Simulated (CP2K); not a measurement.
# Core excitations of trichlorosilane, part 2 of 2

Where do the core excitations of trichlorosilane lie (Cl L₂,₃ and Si L₂,₃ edges), and which settings decide that?

CP2K 2026.2; core excitations of trichlorosilane by linear-response TDDFT with core-valence separation.

So far. Step 2 (Relaxing the start structure): The optimisation converged. Bond lengths (Å): Cl1–Si2 2.041, Si2–Cl3 2.041, Si2–Cl4 2.041, Si–H 1.475. Step 4 (GW2X correction, Cl L₂,₃ edge): The lowest line over the strength cut lies at 202.43 eV, against 199.87 eV (PBEh(45%), aug-pc-2).

## (5) Si L₂,₃ edge, PBEh(45%), aug-pc-2

Level of this step: core excitations by linear-response TDDFT with core-valence separation, all-electron GAPW, PBEh(45%), spin-orbit coupling (CP2K).

One atom of each bonding pattern is excited: Si2 (bonded to 3 Cl and H).

run.inp reads:

```
&GLOBAL
  PROJECT mol
  RUN_TYPE ENERGY
  PRINT_LEVEL LOW
  PREFERRED_DIAG_LIBRARY SCALAPACK
&END GLOBAL
&FORCE_EVAL
  &DFT
    BASIS_SET_FILE_NAME EMSL_BASIS_SETS
    POTENTIAL_FILE_NAME POTENTIAL
    AUTO_BASIS RI_XAS MEDIUM
    CHARGE 0
    &MGRID
      CUTOFF 300
      REL_CUTOFF 50
      NGRIDS 5
    &END MGRID
    &QS
      METHOD GAPW
    &END QS
    &POISSON
      PERIODIC NONE
      PSOLVER WAVELET
    &END POISSON
    &SCF
      SCF_GUESS RESTART
      EPS_SCF 1.0E-07
      MAX_SCF 60
    &END SCF
    &RELATIVISTIC
      METHOD ZORA
      ZORA_TYPE MP
      TRANSFORMATION ATOM
    &END RELATIVISTIC
    &XC
      &XC_FUNCTIONAL
        &HYB_GGA_XC_PBEH
          _BETA 0.45
        &END HYB_GGA_XC_PBEH
      &END XC_FUNCTIONAL
      &HF
        FRACTION 0.45
        &MEMORY
          MAX_MEMORY 3000
        &END MEMORY
      &END HF
    &END XC
    &XAS_TDP
      &DONOR_STATES
        DEFINE_EXCITED BY_INDEX
        ATOM_LIST 2
        STATE_TYPES 2p
        N_SEARCH 20
        LOCALIZE
      &END DONOR_STATES
      TAMM_DANCOFF T
      N_EXCITED 16
      EXCITATIONS RCS_SINGLET
      EXCITATIONS RCS_TRIPLET
      SOC
      GRID Si 150 200
      &KERNEL
        RI_REGION 3
        &XC_FUNCTIONAL
          &HYB_GGA_XC_PBEH
            _BETA 0.45
          &END HYB_GGA_XC_PBEH
        &END XC_FUNCTIONAL
        &EXACT_EXCHANGE
          FRACTION 0.45
        &END EXACT_EXCHANGE
      &END KERNEL
    &END XAS_TDP
    &LOCALIZE
    &END LOCALIZE
  &END DFT
  &SUBSYS
    &CELL
      ABC 12 12 12
      PERIODIC NONE
    &END CELL
    &TOPOLOGY
      &CENTER_COORDINATES
      &END CENTER_COORDINATES
    &END TOPOLOGY
    &COORD
      Cl   -0.945718    1.680425   -0.557155
      Si    0.003575    0.001426    0.110126
      Cl   -1.014686   -1.654437   -0.511779
      Cl    1.906786   -0.047969   -0.625089
      H     0.050043    0.020555    1.583896
    &END COORD
    &KIND Cl
      BASIS_SET aug-pc-2
      POTENTIAL ALL
    &END KIND
    &KIND Si
      BASIS_SET aug-pc-2
      POTENTIAL ALL
    &END KIND
    &KIND H
      BASIS_SET aug-pc-2
      POTENTIAL ALL
    &END KIND
  &END SUBSYS
&END FORCE_EVAL
```

Run with:

```
$ OMP_NUM_THREADS=2 cp2k.psmp -i run.inp -o run.out
```

Numbers of over 12 decimals in the logs are rounded to 6 here.

The log of the run:

```text
 [... SCF ...]
 Total energy:                                             -1677.246522
 [...]
  # Start of calculations for donor state of type 2p for atom   2 of kind Si
    The following localized MO(s) have been associated with the donor state(s)
    based on the overlap with the components of a minimal STO basis:
                                             Spin   MO index     overlap(sum)
                                                1         18          1.03839
[...]
1        20      1.000
    Calculations done:
    First singlet XAS excitation energy (eV):                102.642765
    First triplet XAS excitation energy (eV):                102.017117
    First SOC XAS excitation energy (eV):                    101.871774
  !===========================================================================!
  !     End of TDDFPT driven X-rays absorption spectroscopy calculations      !
  !===========================================================================!
 ENERGY| Total FORCE_EVAL ( QS ) energy [hartree]          -1677.246522
```

Wall time 82 s (2 threads of Arm Neoverse N1, shared host); peak memory 2.9 GiB.

223 basis functions. The leading line of an atom is its first one with 35 % of the strongest within 2.5 eV of its lowest line over the strength cut. The first lines with a strength over 0.0003, states within 0.01 eV together:

| atom | energy (eV) | states | strength, one atom |
| --- | --- | --- | --- |
| Si2 (bonded to 3 Cl and H) | 101.89 | 2 | 0.0004 |
|  | 102.18 | 2 | 0.0088 |
|  | 102.22 | 1 | 0.0111 |
|  | 102.59 | 1 | 0.0007 |
|  | 102.63 | 2 | 0.0009 |
|  | 102.68 | 2 | 0.0012 |
|  | 102.80 | 2 | 0.0211 |

Broadened with Gaussians of full width 0.5 eV, alike atoms added (oscillator strength per eV; rows of zeros left out):

| E (eV) | sum |
| --- | --- |
| 101.75 | 0.005 |
| 102.00 | 0.025 |
| 102.25 | 0.041 |
| 102.50 | 0.058 |
| 102.75 | 0.119 |
| 103.00 | 0.087 |
| 103.25 | 0.030 |
| 103.50 | 0.018 |
| 103.75 | 0.020 |
| 104.00 | 0.024 |
| 104.25 | 0.022 |
| 104.50 | 0.027 |
| 104.75 | 0.013 |
| 105.00 | 0.002 |
| 105.25 | 0.002 |
| 105.50 | 0.003 |
| 105.75 | 0.004 |
| 106.00 | 0.010 |
| 106.25 | 0.010 |
| 106.50 | 0.013 |
| 106.75 | 0.024 |
| 107.00 | 0.024 |
| 107.25 | 0.032 |
| 107.50 | 0.053 |
| 107.75 | 0.046 |
| 108.00 | 0.030 |

## (6) GW2X correction, Si L₂,₃ edge

Changed: GW2X switched on. The orbitals of the earlier run with this functional and basis are copied in, so most of the SCF is skipped.

Edit run.inp of step 5 so:

```diff
@@ -72,2 +72,4 @@
       &END KERNEL
+      &GW2X
+      &END GW2X
     &END XAS_TDP
```

The log of the run:

```text
 [... SCF ...]
 Total energy:                                             -1677.246522
 [...]
  # Start of calculations for donor state of type 2p for atom   2 of kind Si
    The following localized MO(s) have been associated with the donor state(s)
    based on the overlap with the components of a minimal STO basis:
                                             Spin   MO index     overlap(sum)
                                                1         18          1.03839
[...]
First SOC XAS excitation energy (eV):                    103.897992
    Ionization potentials for XPS (GW2X + SOC):              109.386657
                                                             108.809309
                                                             108.808153
  !===========================================================================!
  !     End of TDDFPT driven X-rays absorption spectroscopy calculations      !
  !===========================================================================!
 ENERGY| Total FORCE_EVAL ( QS ) energy [hartree]          -1674.985919
```

Elapsed: 89 s, on 2 threads; peak memory 3.2 GiB; 2.6 min of CPU time.

The closing ENERGY line (-1674.986 Ha) differs from the SCF total energy (-1677.247 Ha); it is printed after the GW2X step and isn't used here.

The lowest line over the strength cut lies at 104.18 eV, against 101.89 eV (PBEh(45%), aug-pc-2).

Core ionisation energies at this level: Si2 108.81/108.81/109.39 eV; the 2p½ level lies 0.58 eV above the 2p3/2 pair.

## (7) Another basis, Si L₂,₃ edge

Changed: basis from aug-pc-2 to pc-1.

Edit run.inp of step 5 so:

```diff
@@ -25,3 +25,3 @@
     &SCF
-      SCF_GUESS RESTART
+      SCF_GUESS ATOMIC
       EPS_SCF 1.0E-07
@@ -93,3 +93,3 @@
     &KIND Cl
-      BASIS_SET aug-pc-2
+      BASIS_SET pc-1
       POTENTIAL ALL
@@ -97,3 +97,3 @@
     &KIND Si
-      BASIS_SET aug-pc-2
+      BASIS_SET pc-1
       POTENTIAL ALL
@@ -101,3 +101,3 @@
     &KIND H
-      BASIS_SET aug-pc-2
+      BASIS_SET pc-1
       POTENTIAL ALL
```

The log of the run:

```text
 [... SCF ...]
 Total energy:                                             -1677.304186
 [...]
  # Start of calculations for donor state of type 2p for atom   2 of kind Si
    The following localized MO(s) have been associated with the donor state(s)
    based on the overlap with the components of a minimal STO basis:
                                             Spin   MO index     overlap(sum)
                                                1         18          1.32446
[...]
1        20      1.000
    Calculations done:
    First singlet XAS excitation energy (eV):                102.934420
    First triplet XAS excitation energy (eV):                102.308234
    First SOC XAS excitation energy (eV):                    102.163879
  !===========================================================================!
  !     End of TDDFPT driven X-rays absorption spectroscopy calculations      !
  !===========================================================================!
 ENERGY| Total FORCE_EVAL ( QS ) energy [hartree]          -1677.304186
```

It took 51 s on 2 threads; peak memory 1.1 GiB; 77 s of CPU time.

The lowest line over the strength cut lies at 102.18 eV, against 101.89 eV (PBEh(45%), aug-pc-2).

| atom | energy (eV) | states | strength, one atom |
| --- | --- | --- | --- |
| Si2 (bonded to 3 Cl and H) | 102.18 | 2 | 0.0004 |
|  | 102.48 | 2 | 0.0079 |
|  | 102.51 | 1 | 0.0091 |
|  | 103.06 | 1 | 0.0042 |

## (8) Another basis, Cl L₂,₃ edge

Changed: basis from aug-pc-2 to pc-1. The orbitals of the earlier run with this functional and basis are copied in, so most of the SCF is skipped.

run.inp reads:

```
&GLOBAL
  PROJECT mol
  RUN_TYPE ENERGY
  PRINT_LEVEL LOW
  PREFERRED_DIAG_LIBRARY SCALAPACK
&END GLOBAL
&FORCE_EVAL
  &DFT
    BASIS_SET_FILE_NAME EMSL_BASIS_SETS
    POTENTIAL_FILE_NAME POTENTIAL
    AUTO_BASIS RI_XAS MEDIUM
    CHARGE 0
    &MGRID
      CUTOFF 300
      REL_CUTOFF 50
      NGRIDS 5
    &END MGRID
    &QS
      METHOD GAPW
    &END QS
    &POISSON
      PERIODIC NONE
      PSOLVER WAVELET
    &END POISSON
    &SCF
      SCF_GUESS RESTART
      EPS_SCF 1.0E-07
      MAX_SCF 60
    &END SCF
    &RELATIVISTIC
      METHOD ZORA
      ZORA_TYPE MP
      TRANSFORMATION ATOM
    &END RELATIVISTIC
    &XC
      &XC_FUNCTIONAL
        &HYB_GGA_XC_PBEH
          _BETA 0.45
        &END HYB_GGA_XC_PBEH
      &END XC_FUNCTIONAL
      &HF
        FRACTION 0.45
        &MEMORY
          MAX_MEMORY 3000
        &END MEMORY
      &END HF
    &END XC
    &XAS_TDP
      &DONOR_STATES
        DEFINE_EXCITED BY_INDEX
        ATOM_LIST 1
        STATE_TYPES 2p
        N_SEARCH 20
        LOCALIZE
      &END DONOR_STATES
      TAMM_DANCOFF T
      N_EXCITED 16
      EXCITATIONS RCS_SINGLET
      EXCITATIONS RCS_TRIPLET
      SOC
      GRID Cl 150 200
      &KERNEL
        RI_REGION 3
        &XC_FUNCTIONAL
          &HYB_GGA_XC_PBEH
            _BETA 0.45
          &END HYB_GGA_XC_PBEH
        &END XC_FUNCTIONAL
        &EXACT_EXCHANGE
          FRACTION 0.45
        &END EXACT_EXCHANGE
      &END KERNEL
    &END XAS_TDP
    &LOCALIZE
    &END LOCALIZE
  &END DFT
  &SUBSYS
    &CELL
      ABC 12 12 12
      PERIODIC NONE
    &END CELL
    &TOPOLOGY
      &CENTER_COORDINATES
      &END CENTER_COORDINATES
    &END TOPOLOGY
    &COORD
      Cl   -0.945718    1.680425   -0.557155
      Si    0.003575    0.001426    0.110126
      Cl   -1.014686   -1.654437   -0.511779
      Cl    1.906786   -0.047969   -0.625089
      H     0.050043    0.020555    1.583896
    &END COORD
    &KIND Cl
      BASIS_SET pc-1
      POTENTIAL ALL
    &END KIND
    &KIND Si
      BASIS_SET pc-1
      POTENTIAL ALL
    &END KIND
    &KIND H
      BASIS_SET pc-1
      POTENTIAL ALL
    &END KIND
  &END SUBSYS
&END FORCE_EVAL
```

The log of the run:

```text
 [... SCF ...]
 Total energy:                                             -1677.304186
 [...]
  # Start of calculations for donor state of type 2p for atom   1 of kind Cl
    The following localized MO(s) have been associated with the donor state(s)
    based on the overlap with the components of a minimal STO basis:
                                             Spin   MO index     overlap(sum)
                                                1          9          1.59825
[...]
1        16      1.000
    Calculations done:
    First singlet XAS excitation energy (eV):                200.301261
    First triplet XAS excitation energy (eV):                200.066274
    First SOC XAS excitation energy (eV):                    199.549213
  !===========================================================================!
  !     End of TDDFPT driven X-rays absorption spectroscopy calculations      !
  !===========================================================================!
 ENERGY| Total FORCE_EVAL ( QS ) energy [hartree]          -1677.304186
```

The job ended after 20 s (2 threads; peak memory 1.1 GiB).

The lowest line over the strength cut lies at 199.69 eV, against 199.87 eV (PBEh(45%), aug-pc-2).

| atom | energy (eV) | states | strength, one atom |
| --- | --- | --- | --- |
| Cl1 (bonded to Si), 3 alike | 199.69 | 2 | 0.0061 |
|  | 199.97 | 1 | 0.0003 |
|  | 201.21 | 2 | 0.0039 |
|  | 201.41 | 1 | 0.0007 |

## (9) The Cl L₂,₃ edge level by level

| level | exact exchange (%) | Cl1 (eV) |
| --- | --- | --- |
| PBEh(45%) | 45 | 199.9 |
| PBEh(45%) + GW2X | 45 | 202.4 |

First maxima of the broadened partial spectra.

## (10) The Si L₂,₃ edge level by level

| level | exact exchange (%) | Si2 (eV) |
| --- | --- | --- |
| PBEh(45%) | 45 | 102.8 |
| PBEh(45%) + GW2X | 45 | 104.8 |

First maxima of the broadened partial spectra.

## (11) Outcome

| Property | Result |
| --- | --- |
| Cl L₂,₃ edge, leading lines, PBEh(45%) + GW2X | Cl1 202.43 eV |
| Si L₂,₃ edge, leading lines, PBEh(45%) + GW2X | Si2 104.22 eV |

What this shows: Lines are vertical, at one geometry, with no vibrational structure. GW2X ionisation energies and lines can be off by 1 to 2 eV either way, and a good line position may hide errors that cancel. Rydberg lines, and the discretised continuum above threshold, depend on the basis and the box.

[Banner, clock and machine lines of the logs are left out without a mark of their own.]

[Logs are printed without paths, hosts, clocks, repeated set-up lines and the standing remarks that a program may print on its own settings, such as how far it seeks lower states.]

[Hosts, paths, dates, database ids (printed as entryN), source tags and the programs' standing remarks are cut or masked in the printed files.]
